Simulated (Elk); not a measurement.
# Magnetic state of LuCr2BPb2 from several starts

Aim: find out whether LuCr2BPb2 carries moments, and which collinear order costs least.

Program: Elk 11.2.3 (patched build). Level of theory: PBE; all-electron APW+lo, Dirac cores, scalar-relativistic bands. Results are calculated unless marked as measured.

## Step 1: Set-up

Symmetry: P4/mmm, No. 123, tetragonal system. The conventional cell has a = 4.089 Å, b = 4.089 Å, c = 5.654 Å, α = 90.00°, β = 90.00°, γ = 90.00°. Nearest to Lu lie 2 B at 2.83 Å and 8 Pb at 3.16 Å. Nearest to Cr lie 2 B at 2.04 Å and 4 Pb at 2.57 Å. Nearest to Pb lie 2 Pb at 2.54 to 3.11 Å and 4 Cr at 2.57 Å and 4 Lu at 3.16 Å. Nearest to B lie 4 Cr at 2.04 Å and 2 Lu at 2.83 Å. invented: LaCr2Si2C (P4/mmm) with Lu for La, Pb for Si, B for C. Farther neighbours are not listed.

Coordinates:

```cif
data_structure
_symmetry_space_group_name_H-M 'P4/mmm'
_symmetry_Int_Tables_number 123
_cell_length_a 4.0895
_cell_length_b 4.0895
_cell_length_c 5.6541
_cell_angle_alpha 90.000
_cell_angle_beta 90.000
_cell_angle_gamma 90.000
_cell_volume 94.56
loop_
_atom_site_label
_atom_site_type_symbol
_atom_site_symmetry_multiplicity
_atom_site_Wyckoff_symbol
_atom_site_fract_x
_atom_site_fract_y
_atom_site_fract_z
_atom_site_occupancy
Lu1 Lu 1 a 0.00000 0.00000 0.00000 1
Cr1 Cr 2 e 0.00000 0.50000 0.50000 1
Pb1 Pb 2 h 0.50000 0.50000 0.77530 1
B1 B 1 b 0.00000 0.00000 0.50000 1
```

The cell is a made-up one and need not be a known phase.

## Step 2: Start 1: ferro ++

The parallel start comes first: it fits the smallest cell, keeps the most symmetry and shows whether parallel moments form.

Moments are seeded by fields in the spheres (the last three columns under atoms), set against the wanted direction and reduced each loop.

Input file elk.in:

```
tasks
  0

xctype
  20

rgkmax
  7.0

nempty
  20

swidth
  0.005

reducebf
  0.5

epsengy
  1e-05

maxscl
  100

lmaxi
  2

nrmtscf
  0.5

spinpol
  .true.

sppath
  './'

avec
  7.72795750789 0.00000000000 0.00000000000
  0.00000000000 7.72795750789 0.00000000000
  0.00000000000 0.00000000000 10.68461166412

atoms
  4
  'Lu.in'
  1
  0.0000000000 0.0000000000 0.0000000000   0.000000 0.000000 0.000000
  'Cr.in'
  2
  0.0000000000 0.5000000000 0.5000000000   0.000000 0.000000 -0.125000
  0.5000000000 0.0000000000 0.5000000000   0.000000 0.000000 -0.125000
  'Pb.in'
  2
  0.5000000000 0.5000000000 0.7753029900   0.000000 0.000000 0.000000
  0.5000000000 0.5000000000 0.2246970100   0.000000 0.000000 0.000000
  'B.in'
  1
  0.0000000000 0.0000000000 0.5000000000   0.000000 0.000000 0.000000

ngridk
  6 6 6
```

Command:

```
OMP_NUM_THREADS=2 elk
```

Numbers of over 12 decimals in the logs are rounded to 6 here.

The program printed:

```text
Warning(gndstate): the lowest level lies among the core levels :   -2.237587976      -2.385813263
 is it the species file's wish, or a core state in the basis a second time?
Warning(gndstate): core states of species 3 leak from the muffin-tin :   0.8850987370E-02
Warning(gndstate): core states of species 4 leak from the muffin-tin :   0.1622032865E-03

--- INFO.OUT ---
┌─────────────────────────┐
│ Elk code version 11.2.3 │
└─────────────────────────┘

All units are atomic (Hartree, Bohr, etc.)

┌─────────────────────────────────────────────────┐
│ Ground-state run starting from atomic densities │
└─────────────────────────────────────────────────┘

Lattice vectors :
   7.727957508       0.000000000       0.000000000
   0.000000000       7.727957508       0.000000000
   0.000000000       0.000000000       10.68461166

Reciprocal lattice vectors :
  0.8130460475       0.000000000       0.000000000
   0.000000000      0.8130460475       0.000000000
   0.000000000       0.000000000      0.5880593048

Unit cell volume      :    638.0991897
Brillouin zone volume :   0.3887330018

Muffin-tin inner radius fraction :   0.1000000000E-01

Nuclei treated as point charges

Species : 1 (Lu)
 parameters loaded from : Lu.in
 name : lutetium
 nuclear charge    :   -71.00000000
 electronic charge :    71.00000000
 atomic mass :    318945.3298
 muffin-tin radius :    2.800000000
 number of radial points in muffin-tin :    349
 inner part over the whole radius :   0.9908780633E-02
 number on inner part of muffin-tin    :    246
 approximate nuclear radius :   0.9954169502E-04
 number of mesh points to nuclear radius :    120
 atomic positions (lattice), magnetic fields (Cartesian) :
  1 :   0.00000000  0.00000000  0.00000000    0.00000000  0.00000000  0.00000000

Species : 2 (Cr)
 parameters loaded from : Cr.in
 name : chromium
 nuclear charge    :   -24.00000000
 electronic charge :    24.00000000
 atomic mass :    94783.09202
 muffin-tin radius :    2.179416431
 number of radial points in muffin-tin :    249
 inner part over the whole radius :   0.9523528845E-02
 number on inner part of muffin-tin    :    171
 approximate nuclear radius :   0.6987106690E-04
 number of mesh points to nuclear radius :     76
 atomic positions (lattice), magnetic fields (Cartesian) :
  1 :   0.00000000  0.50000000  0.50000000    0.00000000  0.00000000 -0.12500000
  2 :   0.50000000  0.00000000  0.50000000    0.00000000  0.00000000 -0.12500000

Species : 3 (Pb)
 parameters loaded from : Pb.in
 name : lead
 nuclear charge    :   -82.00000000
 electronic charge :    82.00000000
 atomic mass :    377702.4943
 muffin-tin radius :    2.375800294
 number of radial points in muffin-tin :    349
 inner part over the whole radius :   0.9739559085E-02
 number on inner part of muffin-tin    :    245
 approximate nuclear radius :   0.1047603524E-03
 number of mesh points to nuclear radius :    124
 atomic positions (lattice), magnetic fields (Cartesian) :
  1 :   0.50000000  0.50000000 -0.22469701    0.00000000  0.00000000  0.00000000
  2 :   0.50000000  0.50000000  0.22469701    0.00000000  0.00000000  0.00000000

Species : 4 (B)
 parameters loaded from : B.in
 name : boron
 nuclear charge    :   -5.000000000
 electronic charge :    5.000000000
 atomic mass :    19707.24742
 muffin-tin radius :    1.634562323
 number of radial points in muffin-tin :    149
 inner part over the whole radius :   0.9687400032E-02
 number on inner part of muffin-tin    :     99
 approximate nuclear radius :   0.4534157419E-04
 number of mesh points to nuclear radius :     36
 atomic positions (lattice), magnetic fields (Cartesian) :
  1 :   0.00000000  0.00000000  0.50000000    0.00000000  0.00000000  0.00000000

Total number of atoms per unit cell :    6
Total muffin-tin volume :    309.3132747
 ratio of muffin-tin to unit cell volume :   0.4847416823

Spin treatment :
 spin-polarised
 global magnetic field (Cartesian) :    0.000000000       0.000000000       0.000000000
 collinear magnetisation in z-direction

Number of Bravais lattice symmetries :   16
Number of crystal symmetries         :   16
Crystal has inversion symmetry
Real symmetric eigensolver will be used

k-point grid :      6     6     6
k-point offset :    0.000000000       0.000000000       0.000000000
k-point set is reduced with full crystal symmetry group
Total number of k-points :       40

Muffin-tin radius times maximum |G+k| :    7.000000000
 using average radius
Maximum |G+k| for APW functions       :    3.100776162
Maximum (1/2)|G+k|²                   :    4.807406402
Maximum |G| for potential and density :    12.00000000
Constant for pseudocharge density :    8
 order of it for each species :   15  15  15  15
 order of it for pair densities of each species (exact exchange by exxq0 0: 15) :   15   9  11   4
Radial integration step length :    1

G-vector grid sizes :     30    30    42
Number of G-vectors :    18521

Maximum angular momentum used for
 APW functions            :    8
 outer part of muffin-tin :    6
 inner part of muffin-tin :    2

Total nuclear charge    :   -288.0000000
Total core charge       :    204.0000000
Total valence charge    :    84.00000000
Total excess charge     :    0.000000000
Total electronic charge :    288.0000000

Effective Wigner radius, rₛ :   0.8087277872

Number of empty states         :    120
Total number of valence states :    326
Total number of core states    :    204

Third-order local-orbitals added for an l without core states : T
Total number of local-orbitals :    117

Exchange-correlation functional :     20     0     0
 Perdew-Burke-Ernzerhof, Phys. Rev. Lett. 77, 3865 (1996)
 gradient requirement :    1
 generalised gradient approximation (GGA)

Smearing type :    3
 Fermi-Dirac
Smearing width :   0.5000000000E-02
Effective electronic temperature (K) :    1578.875124

Mixing type :    3
 Broyden mixing, J. Phys. A: Math. Gen. 17, L317 (1984)

Kohn-Sham potential initialised from atomic data

┌──────────────────────────────┐
│ Self-consistent loop started │
└──────────────────────────────┘

┌─────────────────┐
│ Loop number : 1 │
└─────────────────┘

Energies :
 Fermi                       :     0.305497
 sum of occupied eigenvalues :     -36018.434084419
 electron kinetic            :      67125.419401304
 core electron kinetic       :      66191.798238151
 Coulomb                     :     -124508.16319306
 Coulomb potential           :     -101622.99420695
 nuclear-nuclear             :     -5093.5929769071
 electron-nuclear            :     -137313.13304209
 Hartree                     :      17898.562825935
 Madelung                    :     -73696.666089589
 xc potential                :     -1520.7505733681
[...]
Hartree                     :      17899.833710851
 Madelung                    :     -73697.709681395
 xc potential                :     -1521.0489629925
 xc effective B-field        :    -0.71757768606058E-01
 external B-field            :      0.000000
 exchange                    :     -1166.8109810601
 correlation                 :     -16.781131046156
 electron entropic           :    -0.82106871377065E-02
 total energy                :     -58567.497867787
 (external B-field energy excluded from total)

Density of states at Fermi energy :    99.84104259
 (states/Hartree/unit cell)

Estimated indirect band gap :   0.2120237343E-03
 from k-point 20 to k-point 25
Estimated direct band gap   :   0.5273583527E-03
 at k-point 10

Charges :
 core                        :    204.0000000
 valence                     :    84.00000000
 interstitial                :    11.75478334
 muffin-tins (core leakage)
  species : 1 (Lu)
   atom 1                    :    69.06233544     ( -0.6731430663E-04)
  species : 2 (Cr)
   atom 1                    :    21.76897650     ( -0.4652500659E-04)
   atom 2                    :    21.76897650     ( -0.4652500659E-04)
  species : 3 (Pb)
   atom 1                    :    79.60047968     (  0.9483321104E-02)
   atom 2                    :    79.60047968     (  0.9483321104E-02)
  species : 4 (B)
   atom 1                    :    4.443968857     (  0.1573148150E-03)
 total in muffin-tins        :    276.2452167
 total calculated charge     :    287.9801008
 total charge                :    288.0000000
 error                       :   0.1989922313E-01

Moments :
 interstitial                :   0.1375090399
 muffin-tins
  species : 1 (Lu)
   atom 1                    :  -0.3734783526E-01
  species : 2 (Cr)
   atom 1                    :    1.263729482
   atom 2                    :    1.263729482
  species : 3 (Pb)
   atom 1                    :  -0.3275564579E-01
   atom 2                    :  -0.3275564579E-01
  species : 4 (B)
   atom 1                    :  -0.8458339649E-01
 total in muffin-tins        :    2.340016440
 total moment                :    2.477525480

RMS change in Kohn-Sham potential (target) :    3.068714086     (  0.1000000000E-05)
Absolute change in total energy (target)   :    1.223978123     (  0.1000000000E-04)

[... loops 3 to 30 left out ...]

┌──────────────────┐
│ Loop number : 31 │
└──────────────────┘

Energies :
 Fermi                       :     0.407645
 sum of occupied eigenvalues :     -35999.364157047
 electron kinetic            :      67147.236072927
 core electron kinetic       :      66190.826322593
 Coulomb                     :     -124527.05385090
 Coulomb potential           :     -101596.88799799
 nuclear-nuclear             :     -5093.5929769071
 electron-nuclear            :     -137377.68683334
 Hartree                     :      17944.225959343
 Madelung                    :     -73728.609851909
 xc potential                :     -1549.6500121826
 xc effective B-field        :    -0.62220394653258E-01
 external B-field            :      0.000000
 exchange                    :     -1168.3305234009
 correlation                 :     -16.798493940629
 electron entropic           :    -0.88340051279484E-02
 total energy                :     -58564.955629323
 (external B-field energy excluded from total)

Density of states at Fermi energy :    107.3425612
 (states/Hartree/unit cell)

Estimated indirect band gap :   0.3156542617E-03
 from k-point 7 to k-point 38
Estimated direct band gap   :   0.1601140188E-02
 at k-point 7

Charges :
 core                        :    204.0000000
 valence                     :    84.00000000
 interstitial                :    10.90348691
 muffin-tins (core leakage)
  species : 1 (Lu)
   atom 1                    :    69.27319371     ( -0.6734994620E-04)
  species : 2 (Cr)
   atom 1                    :    22.47402752     ( -0.4652501202E-04)
   atom 2                    :    22.47402752     ( -0.4652501202E-04)
  species : 3 (Pb)
   atom 1                    :    79.63365278     (  0.8850987442E-02)
   atom 2                    :    79.63365278     (  0.8850987442E-02)
  species : 4 (B)
   atom 1                    :    3.607958782     (  0.1622032924E-03)
 total in muffin-tins        :    277.0965131
 total calculated charge     :    287.9814048
 total charge                :    288.0000000
 error                       :   0.1859517546E-01

Moments :
 interstitial                :   0.1118768652
 muffin-tins
  species : 1 (Lu)
   atom 1                    :  -0.7585906057E-01
  species : 2 (Cr)
   atom 1                    :    1.141904182
   atom 2                    :    1.141904182
  species : 3 (Pb)
   atom 1                    :  -0.1431196498E-01
   atom 2                    :  -0.1431196498E-01
  species : 4 (B)
   atom 1                    :  -0.6599788740E-01
 total in muffin-tins        :    2.113327487
 total moment                :    2.225204352

RMS change in Kohn-Sham potential (target) :   0.1823410825E-06 (  0.1000000000E-05)
Absolute change in total energy (target)   :   0.2170119842E-05 (  0.1000000000E-04)

Convergence targets achieved

┌──────────────────┐
│ Loop number : 32 │
└──────────────────┘

Energies :
 Fermi                       :     0.407645
 sum of occupied eigenvalues :     -35999.364162889
 electron kinetic            :      67147.236072631
 core electron kinetic       :      66190.826323897
 Coulomb                     :     -124527.05384857
 Coulomb potential           :     -101596.88800673
 nuclear-nuclear             :     -5093.5929769071
 electron-nuclear            :     -137377.68681999
 Hartree                     :      17944.225948322
 Madelung                    :     -73728.609845208
 xc potential                :     -1549.6500107682
 xc effective B-field        :    -0.62218906889476E-01
 external B-field            :      0.000000
 exchange                    :     -1168.3305225321
 correlation                 :     -16.798494040625
 electron entropic           :    -0.88340694460567E-02
 total energy                :     -58564.955626584
 (external B-field energy excluded from total)

Density of states at Fermi energy :    107.3433662
 (states/Hartree/unit cell)

Estimated indirect band gap :   0.3152282860E-03
 from k-point 7 to k-point 38
Estimated direct band gap   :   0.1600692610E-02
 at k-point 7

Charges :
 core                        :    204.0000000
 valence                     :    84.00000000
 interstitial                :    10.90348715
 muffin-tins (core leakage)
  species : 1 (Lu)
   atom 1                    :    69.27319339     ( -0.6734994442E-04)
  species : 2 (Cr)
   atom 1                    :    22.47402777     ( -0.4652501250E-04)
   atom 2                    :    22.47402777     ( -0.4652501250E-04)
  species : 3 (Pb)
   atom 1                    :    79.63365262     (  0.8850987370E-02)
   atom 2                    :    79.63365262     (  0.8850987370E-02)
  species : 4 (B)
   atom 1                    :    3.607958678     (  0.1622032865E-03)
 total in muffin-tins        :    277.0965128
 total calculated charge     :    287.9814048
 total charge                :    288.0000000
 error                       :   0.1859517625E-01

Moments :
 interstitial                :   0.1118762225
 muffin-tins
  species : 1 (Lu)
   atom 1                    :  -0.7585747219E-01
  species : 2 (Cr)
   atom 1                    :    1.141890679
   atom 2                    :    1.141890679
  species : 3 (Pb)
   atom 1                    :  -0.1431181709E-01
   atom 2                    :  -0.1431181709E-01
  species : 4 (B)
   atom 1                    :  -0.6599668759E-01
 total in muffin-tins        :    2.113303564
 total moment                :    2.225179786

┌──────────────────────────────┐
│ Self-consistent loop stopped │
└──────────────────────────────┘

Warning : the lowest level lies among the core levels :   -2.237587976      -2.385813263

Warning : core states of species 3 leak from the muffin-tin :   0.8850987370E-02

Warning : core states of species 4 leak from the muffin-tin :   0.1622032865E-03

Wrote STATE.OUT
```

Elapsed: 9.6 min, on 2 threads of Arm Neoverse V2, shared host; peak memory 0.26 GiB.

Spin moment in the muffin-tin sphere by atom:

| atom | spin moment in the muffin-tin sphere (μB) |
| --- | --- |
| Lu1 | -0.08 |
| Cr2 | 1.14 |
| Cr3 | 1.14 |
| Pb4 | -0.01 |
| Pb5 | -0.01 |
| B6 | -0.07 |

Read from the output:

| Item | Value |
| --- | --- |
| density of states at the Fermi level | 3.945 states/eV/cell |
| moment between the spheres | 0.1119 μB |
| magnetization | 2.225 μB |
| final state | ferromagnetic |

After 32 cycles the largest moment stands at 1.14 μB.

(Continued in part 2 of 3.)

[Logs and program files are shortened in this print: banners, set-up blocks, solver, clock and traceback lines can be left out without a mark of their own.]

[Logs are printed without paths, hosts, clocks, repeated set-up lines and the standing remarks that a program may print on its own settings, such as how far it seeks lower states.]

[Hosts, paths, dates, database ids (printed as entryN), source tags and the programs' standing remarks are cut or masked in the printed files.]

[Where a cell is said to come from a database of computed structures, the database is the Materials Project.]
